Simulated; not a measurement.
# B on Cu(111): change of the work function

Aim: the work function of Cu(111) at several coverages of B (hcp site), and the dipole that each adsorbate carries.

Program: an electronic-structure code. Level of theory: plane-wave DFT, PBE, built-in PAW, in the first sound run; inputs show where later runs differ. Results are calculated unless marked as measured.

## Step 1: Starting point

The cell holds 4 atoms: 4 Cu. Cell: a = 2.553 Å, b = 2.553 Å, c = 24.253 Å, α = 90.0°, β = 90.0°, γ = 60.0°. Vacuum lies along c.

As a file:

```cif
data_structure
_symmetry_space_group_name_H-M 'P 1'
_symmetry_Int_Tables_number 1
_cell_length_a 2.5527
_cell_length_b 2.5527
_cell_length_c 24.2527
_cell_angle_alpha 90.000
_cell_angle_beta 90.000
_cell_angle_gamma 60.000
_cell_volume 136.86
loop_
_atom_site_label
_atom_site_type_symbol
_atom_site_fract_x
_atom_site_fract_y
_atom_site_fract_z
_atom_site_occupancy
Cu1 Cu 0.00000 0.00000 0.37109 1
Cu2 Cu 0.33333 0.33333 0.45703 1
Cu3 Cu 0.66667 0.66667 0.54297 1
Cu4 Cu 0.00000 0.00000 0.62891 1
```

## Step 2: The clean slab

The bare slab comes first, as the zero from which every change is counted. The two lowest layers are held at bulk places and the upper ones relax. The dipole correction removes the false field that a one-sided slab makes across the periodic vacuum, so each face gets a flat vacuum level of its own.

input.yaml

```yaml
crystal:
  lattice:
    - [2.5526554801, 0.0, 0.0]
    - [1.27632774, 2.2106644929, 0.0]
    - [0.0, 0.0, 24.2527034153]
  atoms:
    - { symbol: Cu, position: [0.0, 0.0, 0.3710926508] }
    - { symbol: Cu, position: [0.3333333333, 0.3333333333, 0.4570308836] }
    - { symbol: Cu, position: [0.6666666667, 0.6666666667, 0.5429691164] }
    - { symbol: Cu, position: [0.0, 0.0, 0.6289073492] }
kpoints:
  mp_grid: { grid: [13, 13, 1] }
hamiltonian:
  xc: pbe
scf:
  occupations: { method: fermi_dirac, width: 0.1 }
  convergence: { dr2_threshold: 1.0e-08 }
efield:
  axis: 3
  dipole_correction: true
  ramp_position: 0.97
  ramp_width: 0.06
relax:
  f_tol: 0.02
  max_steps: 60
  constraints: [{ sites: [0, 1] }]
output:
  write_potential: true
  write_density: true
  volumetric_format: npy
```

Command:

```sh
$ dft run input.yaml --threads 4 --pin off --max-ram 12288MiB --backend cpu --events-out ev --progress --plain --runs-dir out
```

Numbers of over 12 decimals in the logs are rounded to 6 here.

Log:

```text
Engine: dft, aarch64-unknown-linux-gnu
Pseudopotentials: kind: paw
Pseudopotential: Cu, paw, valence charge 19, recommended cutoff 420 eV (normal), Cu.paw
Functional definition: PBE
  parameter kappa = 0.804
  parameter beta = 0.066725
  exchange = pbe_x(kappa = kappa, mu = beta*pi^2/3)
  correlation = pbe_c(beta = beta)
Crystal: 4 atoms, lattice volume = 136.860 Å³
Basis set: ecut = 420 eV, 2739 PW (Γ), exchange–correlation on 36×36×360 points (8 copies of the dense FFT grid, shifted against one another)
Bands: 46, of which v1, the nominal top of the filled ones, is band 38 counted from 1 (37 counted from 0)
Symmetry: 6 space group operations
k-points: 21 of 169 (time reversal used)
Non-local potential: Cu, projectors of the file, l = 0: 3, l = 1: 2, l = 2: 3, l = 3: 1
PAW form: soft (Blöchl's): semilocal exchange-correlation on the pseudo side does not see the compensation charge
PAW one-centre angular grid: Cu, 590 points (default); XC on 64 Gauss nodes
Initial density: superposition of atomic densities (neutral atoms: chi_scale 0, normalization atom), corrected by the library's trained network
Initial wavefunctions: pseudopotential atomic-orbital guess
Functional: x = pbe(κ = 0.804, μ = 0.219515), c = pbe(β = 0.066725)
SCF iter   1: F=—  HF=-26499.775584 eV  |F-HF|=—  |Δ(HF+E_count)|=         —  Δρ=1.58e-3  dr2=3.12e-2  ethr=1.77e-3  p=0.000 e·Å  D=5.28e-14 V/Å  ΔV_dip=-0.00 eV  dr2_dipole=7.11e-8  V_vac-E_F(+/−)=4.76/4.76 eV  ⟨swp⟩=8.6  Hψ=4268  notcnv=0  defer=14
efield: sawtooth ramp at fractional position 0.9700 (set: `efield.ramp_position`, or a place that a band, a saddle search or an elastic batch's reference lends), width 0.0600; the density the first Hamiltonian is built on has a dipole p = 0.000 e·Å; the dipole correction subtracts the counter field D = 5.28e-14 V/Å, which shifts the + side's vacuum level by -0.00 eV against the − side's; the planar-averaged density in the ramp window peaks in size at 4.1e-5 e/Å³
preconditioner: auto → LDOS  [metal: Δε(μ)=0.060 eV  Ē_g=8.396 eV  σ=0.100 eV  W_gap=0.15  n_scr=18 (ndim 8)  ℏωp=21.1 eV  f_vac=0.614  D(μ)=1.58/eV (n_scr^D=10)  β→1.0]
SCF iter   2: F=—  HF=-26499.778994 eV  |F-HF|=—  |Δ(HF+E_count)|=   3.41e-3  Δρ=3.28e-3  dr2=1.06e-2  ethr=4.11e-5  p=-0.000 e·Å  D=-2.36e-5 V/Å  ΔV_dip=0.00 eV  dr2_dipole=7.07e-8  V_vac-E_F(+/−)=4.82/4.82 eV  ⟨swp⟩=2.8  Hψ=1892  notcnv=0  defer=27
SCF iter   3: F=—  HF=-26499.777029 eV  |F-HF|=—  |Δ(HF+E_count)|=   1.96e-3  Δρ=5.15e-4  dr2=3.62e-4  ethr=1.39e-5  p=-0.000 e·Å  D=-7.60e-6 V/Å  ΔV_dip=0.00 eV  dr2_dipole=4.85e-8  V_vac-E_F(+/−)=4.81/4.81 eV  ⟨swp⟩=2.0  Hψ=1367  notcnv=0  defer=27
SCF iter   4: F=—  HF=-26499.777128 eV  |F-HF|=—  |Δ(HF+E_count)|=   9.89e-5  Δρ=6.34e-4  dr2=5.50e-4  ethr=4.76e-7  p=-0.000 e·Å  D=-2.31e-6 V/Å  ΔV_dip=0.00 eV  dr2_dipole=1.34e-9  V_vac-E_F(+/−)=4.81/4.81 eV  ⟨swp⟩=3.0  Hψ=1979  notcnv=0  defer=27
SCF iter   5: F=—  HF=-26499.777115 eV  |F-HF|=—  |Δ(HF+E_count)|=   1.31e-5  Δρ=1.85e-4  dr2=2.94e-5  ethr=4.76e-7  p=0.000 e·Å  D=7.81e-7 V/Å  ΔV_dip=-0.00 eV  dr2_dipole=9.29e-13  V_vac-E_F(+/−)=4.82/4.82 eV  ⟨swp⟩=2.0  Hψ=1418  notcnv=0  defer=27
SCF iter   6: F=—  HF=-26499.777120 eV  |F-HF|=—  |Δ(HF+E_count)|=   4.55e-6  Δρ=1.11e-4  dr2=1.11e-5  ethr=3.87e-8  p=0.000 e·Å  D=5.91e-7 V/Å  ΔV_dip=-0.00 eV  dr2_dipole=4.01e-11  V_vac-E_F(+/−)=4.82/4.82 eV  ⟨swp⟩=2.9  Hψ=1794  notcnv=0  defer=27
SCF iter   7: F=—  HF=-26499.777126 eV  |F-HF|=—  |Δ(HF+E_count)|=   6.69e-6  Δρ=4.02e-5  dr2=1.75e-6  ethr=1.46e-8  p=0.000 e·Å  D=3.53e-7 V/Å  ΔV_dip=-0.00 eV  dr2_dipole=1.93e-11  V_vac-E_F(+/−)=4.82/4.82 eV  ⟨swp⟩=2.3  Hψ=1196  notcnv=0  defer=27
SCF iter   8: F=—  HF=-26499.777115 eV  |F-HF|=—  |Δ(HF+E_count)|=   1.12e-5  Δρ=4.60e-6  dr2=7.10e-8  ethr=2.30e-9  p=0.000 e·Å  D=1.59e-7 V/Å  ΔV_dip=-0.00 eV  dr2_dipole=1.71e-12  V_vac-E_F(+/−)=4.82/4.82 eV  ⟨swp⟩=2.0  Hψ=1332  notcnv=0  defer=27
SCF iter   9: F=-26499.777115 eV  HF=-26499.777115 eV  |F-HF|=5.18e-8  |Δ(HF+E_count)|=   1.04e-7  Δρ=1.82e-6  dr2=5.69e-9  ethr=1.32e-11  p=-0.000 e·Å  D=-1.14e-7 V/Å  ΔV_dip=0.00 eV  dr2_dipole=6.26e-13  V_vac-E_F(+/−)=4.82/4.82 eV  ⟨swp⟩=8.0  Hψ=6957  notcnv=0
SCF 1 converged in 9 iterations: F = -26499.777115 eV  dr2 = 5.69e-9
  greatest PAW one-centre occupation: 1.000 electrons in one spin orbital (limit 2), on the Cu atom at site 0 (counted from 0), in its partial waves of l = 0
relax step   1: F+E_penalty+E_count = -26499.77711533 eV  Δ(F+E_penalty+E_count) = +0.000e0 eV  max|allowed force component| = 4.533e-2 eV/Å  Δτ_max = 0.0000 Å  (9 SCF iters, accepted)
Initial density: handed on by an earlier stage of this run
Initial wavefunctions: those handed on with the density
iter 1 solved again at ethr=1.62e-7 eV; its pass at ethr=3.10e-3 eV (dr2=1.23e-4 eV) is discarded
SCF iter   1: F=—  HF=-26499.777328 eV  |F-HF|=—  |Δ(HF+E_count)|=         —  Δρ=4.21e-4  dr2=1.23e-4  ethr=1.62e-7  p=0.000 e·Å  D=1.89e-7 V/Å  ΔV_dip=-0.00 eV  dr2_dipole=4.28e-7  V_vac-E_F(+/−)=4.82/4.82 eV  ⟨swp⟩=2.8  Hψ=3048  notcnv=0  defer=34
efield: sawtooth ramp at fractional position 0.9700 (set: `efield.ramp_position`, or a place that a band, a saddle search or an elastic batch's reference lends), width 0.0600; the density the first Hamiltonian is built on has a dipole p = 0.000 e·Å; the dipole correction subtracts the counter field D = 1.89e-7 V/Å, which shifts the + side's vacuum level by -0.00 eV against the − side's; the planar-averaged density in the ramp window peaks in size at 2.7e-5 e/Å³
preconditioner: auto → LDOS  [metal: Δε(μ)=0.061 eV  Ē_g=8.474 eV  σ=0.100 eV  W_gap=0.15  n_scr=18 (ndim 8)  ℏωp=21.1 eV  f_vac=0.614  D(μ)=1.59/eV (n_scr^D=10)  β→1.0]
SCF iter   2: F=—  HF=-26499.777285 eV  |F-HF|=—  |Δ(HF+E_count)|=   4.29e-5  Δρ=2.68e-4  dr2=9.86e-5  ethr=1.62e-7  p=0.000 e·Å  D=2.08e-4 V/Å  ΔV_dip=-0.01 eV  dr2_dipole=1.31e-5  V_vac-E_F(+/−)=4.82/4.82 eV  ⟨swp⟩=2.0  Hψ=1652  notcnv=0  defer=34
SCF iter   3: F=—  HF=-26499.777283 eV  |F-HF|=—  |Δ(HF+E_count)|=   1.87e-6  Δρ=3.14e-4  dr2=8.63e-5  ethr=1.30e-7  p=-0.000 e·Å  D=-5.57e-5 V/Å  ΔV_dip=0.00 eV  dr2_dipole=2.88e-6  V_vac-E_F(+/−)=4.82/4.82 eV  ⟨swp⟩=2.0  Hψ=1696  notcnv=0  defer=34
SCF iter   4: F=—  HF=-26499.777271 eV  |F-HF|=—  |Δ(HF+E_count)|=   1.21e-5  Δρ=9.15e-5  dr2=8.40e-6  ethr=1.14e-7  p=-0.000 e·Å  D=-2.48e-5 V/Å  ΔV_dip=0.00 eV  dr2_dipole=4.91e-7  V_vac-E_F(+/−)=4.82/4.82 eV  ⟨swp⟩=2.2  Hψ=1252  notcnv=0  defer=34
SCF iter   5: F=—  HF=-26499.777278 eV  |F-HF|=—  |Δ(HF+E_count)|=   6.63e-6  Δρ=4.40e-5  dr2=1.80e-6  ethr=1.10e-8  p=0.000 e·Å  D=2.79e-6 V/Å  ΔV_dip=-0.00 eV  dr2_dipole=1.26e-7  V_vac-E_F(+/−)=4.82/4.82 eV  ⟨swp⟩=2.1  Hψ=1358  notcnv=0  defer=34
SCF iter   6: F=—  HF=-26499.777277 eV  |F-HF|=—  |Δ(HF+E_count)|=   3.73e-7  Δρ=8.51e-6  dr2=1.31e-7  ethr=2.36e-9  p=-0.000 e·Å  D=-1.83e-6 V/Å  ΔV_dip=0.00 eV  dr2_dipole=2.67e-8  V_vac-E_F(+/−)=4.82/4.82 eV  ⟨swp⟩=2.0  Hψ=1389  notcnv=0  defer=34
SCF iter   7: F=-26499.777278 eV  HF=-26499.777277 eV  |F-HF|=4.39e-8  |Δ(HF+E_count)|=   1.10e-7  Δρ=1.99e-6  dr2=5.45e-9  ethr=1.32e-11  p=-0.000 e·Å  D=-8.46e-7 V/Å  ΔV_dip=0.00 eV  dr2_dipole=9.20e-10  V_vac-E_F(+/−)=4.82/4.82 eV  ⟨swp⟩=8.7  Hψ=7290  notcnv=0
SCF 2 converged in 7 iterations: F = -26499.777278 eV  dr2 = 5.45e-9
relax step   2: F+E_penalty+E_count = -26499.77727754 eV  Δ(F+E_penalty+E_count) = -1.622e-4 eV  max|allowed force component| = 2.714e-2 eV/Å  Δτ_max = 0.0046 Å  (7 SCF iters, accepted)
SCF iter   1: F=—  HF=-26499.777474 eV  |F-HF|=—  |Δ(HF+E_count)|=         —  Δρ=5.59e-4  dr2=2.15e-4  ethr=2.86e-6  p=-0.000 e·Å  D=-4.54e-7 V/Å  ΔV_dip=0.00 eV  dr2_dipole=1.30e-7  V_vac-E_F(+/−)=4.82/4.82 eV  ⟨swp⟩=2.9  Hψ=1965  notcnv=0  defer=34
efield: sawtooth ramp at fractional position 0.9700 (set: `efield.ramp_position`, or a place that a band, a saddle search or an elastic batch's reference lends), width 0.0600; the density the first Hamiltonian is built on has a dipole p = -0.000 e·Å; the dipole correction subtracts the counter field D = -4.54e-7 V/Å, which shifts the + side's vacuum level by +0.00 eV against the − side's; the planar-averaged density in the ramp window peaks in size at 2.7e-5 e/Å³
preconditioner: auto → LDOS  [metal: Δε(μ)=0.062 eV  Ē_g=8.471 eV  σ=0.100 eV  W_gap=0.15  n_scr=18 (ndim 8)  ℏωp=21.1 eV  f_vac=0.613  D(μ)=1.59/eV (n_scr^D=10)  β→1.0]
SCF iter   2: F=—  HF=-26499.777397 eV  |F-HF|=—  |Δ(HF+E_count)|=   7.69e-5  Δρ=3.74e-4  dr2=1.86e-4  ethr=2.83e-7  p=0.000 e·Å  D=2.83e-4 V/Å  ΔV_dip=-0.01 eV  dr2_dipole=2.51e-5  V_vac-E_F(+/−)=4.81/4.82 eV  ⟨swp⟩=2.1  Hψ=1929  notcnv=0  defer=33
SCF iter   3: F=—  HF=-26499.777411 eV  |F-HF|=—  |Δ(HF+E_count)|=   1.41e-5  Δρ=5.40e-4  dr2=2.40e-4  ethr=2.44e-7  p=-0.000 e·Å  D=-9.64e-5 V/Å  ΔV_dip=0.00 eV  dr2_dipole=4.69e-6  V_vac-E_F(+/−)=4.82/4.82 eV  ⟨swp⟩=2.0  Hψ=1749  notcnv=0  defer=33
SCF iter   4: F=—  HF=-26499.777368 eV  |F-HF|=—  |Δ(HF+E_count)|=   4.27e-5  Δρ=1.82e-4  dr2=2.81e-5  ethr=2.44e-7  p=-0.000 e·Å  D=-5.48e-5 V/Å  ΔV_dip=0.00 eV  dr2_dipole=3.95e-7  V_vac-E_F(+/−)=4.82/4.82 eV  ⟨swp⟩=2.0  Hψ=1282  notcnv=0  defer=33
SCF iter   5: F=—  HF=-26499.777374 eV  |F-HF|=—  |Δ(HF+E_count)|=   5.96e-6  Δρ=9.67e-5  dr2=7.63e-6  ethr=3.70e-8  p=0.000 e·Å  D=1.06e-5 V/Å  ΔV_dip=-0.00 eV  dr2_dipole=2.19e-7  V_vac-E_F(+/−)=4.82/4.82 eV  ⟨swp⟩=2.0  Hψ=1328  notcnv=0  defer=33
SCF iter   6: F=—  HF=-26499.777361 eV  |F-HF|=—  |Δ(HF+E_count)|=   1.31e-5  Δρ=2.58e-5  dr2=7.02e-7  ethr=1.00e-8  p=0.000 e·Å  D=8.17e-6 V/Å  ΔV_dip=-0.00 eV  dr2_dipole=6.33e-8  V_vac-E_F(+/−)=4.82/4.82 eV  ⟨swp⟩=2.1  Hψ=1360  notcnv=0  defer=33
SCF iter   7: F=-26499.777361 eV  HF=-26499.777361 eV  |F-HF|=8.74e-8  |Δ(HF+E_count)|=   6.52e-8  Δρ=3.14e-6  dr2=7.38e-9  ethr=1.32e-11  p=0.000 e·Å  D=1.14e-5 V/Å  ΔV_dip=-0.00 eV  dr2_dipole=4.38e-10  V_vac-E_F(+/−)=4.82/4.82 eV  ⟨swp⟩=9.1  Hψ=7755  notcnv=0
SCF 3 converged in 7 iterations: F = -26499.777361 eV  dr2 = 7.38e-9
relax step   3: F+E_penalty+E_count = -26499.77736100 eV  Δ(F+E_penalty+E_count) = -8.346e-5 eV  max|allowed force component| = 4.977e-4 eV/Å  Δτ_max = 0.0063 Å  (7 SCF iters, accepted)
NSCF: frozen V_eff on 21 k-points
the band table was solved once a step of the walk had ended and its energy, with any forces and stress, was formed, with the checks that follow a solve (5173 applications of the Hamiltonian). They found nothing against the state; the energy, forces and stress were not computed again (output.eigenvalues in the input reference)
WARN: The output density's exchange-correlation potential varies sharply where the density is thin. Do not read a vacuum level from v_tot or v_xc, or from such a field of the output density. On a cell that repeats whose density bears no net charge and no dipole along the vacuum's axis use v_es (v_loc + v_h of the components); under efield.dipole_correction with no amplitude use v_es + v_field, which holds any externa [...]
SCF converged after 7 iterations
Free energy (F): -26499.777361 eV
Harris-Foulkes:  -26499.777361 eV  (|F-HF|=8.74e-8)
Internal energy: -26499.726160 eV  (E = F + TS)
E sigma→0 (E₀):  -26499.751761 eV
Entropy (-TS):   -0.051201 eV (-12.800 meV/atom)
Fermi energy:    2.669712 eV
Dipole field:    D = -0.000023 V/Å  (p = -0.000017 e·Å, saw-weighted, corrected)
Work function:   Φ+ = 4.8204 eV   Φ− = 4.8198 eV
Levels:          The Fermi level and band energies are counted from a zero that moves with the ramp; work functions are not
--- Per-component energies (eV) ---
  E_band       = -2495.306339
  E_kinetic    = 1198.599896
  E_local      = -181314.289420  (includes V_loc(G=0)·N_el)
  E_nonlocal   = 1563.684239
  E_hartree    = 89165.537962
  E_xc         = -355.961963
  E_vxc        = -459.133568  (∫ρ·V_xc dr)
  E_paw        = -6655.744889  (= ΣΔE_a)
  E_vpaw       = -1815.244552  (= ΣTr[D̂ρ^β])
  E_aug_tail   = 0.001088  (compensation charges beyond the density's cutoff)
  E_efield     = 0.000000  (sawtooth field / dipole correction)
  E_vefield    = 0.000009  (∫n·V_field dr)
  E_ewald      = 69898.446928
  E_smearing   = -0.051201  (= −TS)
  E_closure    = 0.000000  (closes the sum)
  Σ components = -26499.777361   (vs F -26499.777361, Δ=0.00e0)
--- Forces (eV/Å), atoms counted from 1 ---
  atom   1  Cu     0.00000000     0.00000000     0.00296101
  atom   2  Cu     0.00000000    -0.00000000    -0.00321329
  atom   3  Cu     0.00000000     0.00000000     0.00049772
  atom   4  Cu    -0.00000000     0.00000000    -0.00020858
  max |Σ_I F_I| component: 3.69e-5 eV/Å
--- Band table (eV; the first three rows and the last of 21) ---
  k-point 0: bands = [... 34 lower, 0.6919, 1.0181, 1.0181, 1.1288, 1.1288, 1.4928, 2.4542, 6.9328, ... 4 higher]
  k-point 1: bands = [... 34 lower, 0.7141, 0.8100, 0.9390, 1.0146, 1.1303, 1.8749, 2.9307, 7.0844, ... 4 higher]
  k-point 2: bands = [... 34 lower, 0.6407, 0.7009, 1.0046, 1.1337, 1.1382, 2.5254, 3.9293, 7.5389, ... 4 higher]
  k-point 20: bands = [... 34 lower, 1.0445, 1.0925, 4.9135, 5.8351, 6.8798, 7.2340, 7.4013, 8.3244, ... 4 higher]
--- Relaxed structure (3 steps of the walk, 3 accepted, 0 SCFs on fresh bases) ---
  F+E_penalty+E_count = -26499.77736100 eV   max|allowed force component| = 4.977e-4 eV/Å
  atoms:
    - { symbol: Cu, position: [0.0, 0.0, 0.3710926508] }
    - { symbol: Cu, position: [0.333333, 0.333333, 0.4570308836] }
    - { symbol: Cu, position: [0.666667, 0.666667, 0.543419] }
    - { symbol: Cu, position: [4.422515979500651e-19, 0, 0.629327] }
```

Run time: 11 s. Hardware: 4 threads of Arm Neoverse V1, shared host; peak memory 0.47 GiB; 43 s of CPU time.

Step by step:

| step | energy less that of the first step (eV) | largest force component (eV/Å) |
| --- | --- | --- |
| 1 | 0.0000 | 0.0453 |
| 2 | -0.0002 | 0.0271 |
| 3 | -0.0002 | 0.0005 |

The run keeps the 6 symmetry operations that it works with, so distortions that break them were not tested.

The atoms that moved most (Å):

| atom | dx | dy | dz | length |
| --- | --- | --- | --- | --- |
| Cu3 | 0.000 | 0.000 | 0.011 | 0.011 |
| Cu4 | 0.000 | 0.000 | 0.010 | 0.010 |

This step gave:

```
energy at zero smearing   : -26499.7518 eV
work function, upper face : 4.820 eV
dipole along the normal   : -1.71e-5 e·Å
```

Running mean over 2.084 Å of the planar mean; the ramp of the sawtooth is left out. Table of electron's electrostatic potential energy less the Fermi level by z:

| z (Å) | electron's electrostatic potential energy less the Fermi level (eV) |
| --- | --- |
| 3 | 4.82 |
| 4 | 4.82 |
| 5 | 4.82 |
| 6 | 4.77 |
| 7 | 4.15 |
| 8 | -2.68 |
| 9 | -8.46 |
| 10 | -8.74 |
| 11 | -8.84 |
| 12 | -8.74 |
| 13 | -8.84 |
| 14 | -8.78 |
| 15 | -8.62 |
| 16 | -5.26 |
| 17 | 3.42 |
| 18 | 4.72 |
| 19 | 4.81 |
| 20 | 4.82 |
| 21 | 4.82 |

The relaxation took 3 steps and lowered the energy by 2.5e-4 eV; the largest force on the free atoms ends at 5.0e-4 eV/Å.

The work function of the upper face is 4.82 eV.

[end of part 1 of 5]

[Logs are printed without paths, hosts, clocks, repeated set-up lines and the standing remarks that a program may print on its own settings, such as how far it seeks lower states.]

[Hosts, paths, dates, database ids (printed as entryN), source tags and the programs' standing remarks are cut or masked in the printed files.]

[Maps of the electrostatic potential energy from the program leave out the sawtooth potential of an applied field or a dipole correction, so their vacuum need not be flat; planar profiles and work functions include it.]
